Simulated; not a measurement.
Simulated STM of Pt(100)-(3x1)-Sn, hollow site. The cell holds 13 atoms: 12 Pt and 1 Sn. Cell: a = 8.316 Å, b = 2.772 Å, c = 24.886 Å, α = 90.0°, β = 90.0°, γ = 90.0°. Vacuum lies along c. The calculation used plane-wave DFT, LDA, built-in PAW; Tersoff-Hamann images (and 1 further level or step), with cutoff 420 eV, 8×22×1 k-mesh, Fermi-Dirac occupations, smearing width 0.05 eV, surface Pt(100)-(3x1)-Sn, hollow site, biases (-0.2, -0.7, -1.5, 0.2, 0.7, 1.5) V, heights (2.5, 4) Å in one of its runs. The work function is 4.91 eV and the filled states, sample bias -0.2 V, setpoint the mean density at 4 Å are corrugation 1.9 Å, highest over Sn. The filled states, sample bias -0.7 V, setpoint the mean density at 4 Å are corrugation 1.9 Å, highest over Sn, the filled states, sample bias -1.5 V, setpoint the mean density at 4 Å are corrugation 1.9 Å, highest over Sn and the empty states, sample bias +0.2 V, setpoint the mean density at 4 Å are corrugation 2.1 Å, highest over Sn. The empty states, sample bias +0.7 V, setpoint the mean density at 4 Å are corrugation 2.0 Å, highest over Sn and the empty states, sample bias +1.5 V, setpoint the mean density at 4 Å are corrugation 1.8 Å, highest over Sn. It took 4 runs, 23 min in all on 4 threads of Arm Neoverse N1, shared host (the runs of this entry). The bright spots lie over Sn in the filled states and over Sn in the empty states, with corrugations from 1.8 to 2.1 Å. Between 3 and 5 Å the density falls as exp(−2κz) with κ from 1.15 to 1.31 Å⁻¹, so the current drops by a factor of 9.9 to 14 per ångström. The program's warnings: xc potential rough in thin density. The in-plane cell was held at the value typed in, not relaxed. Spin-orbit coupling is left out, which matters for the bands of elements this heavy.

[Hosts, paths, dates, database ids (printed as entryN), source tags and the programs' standing remarks are cut or masked in the printed files.]
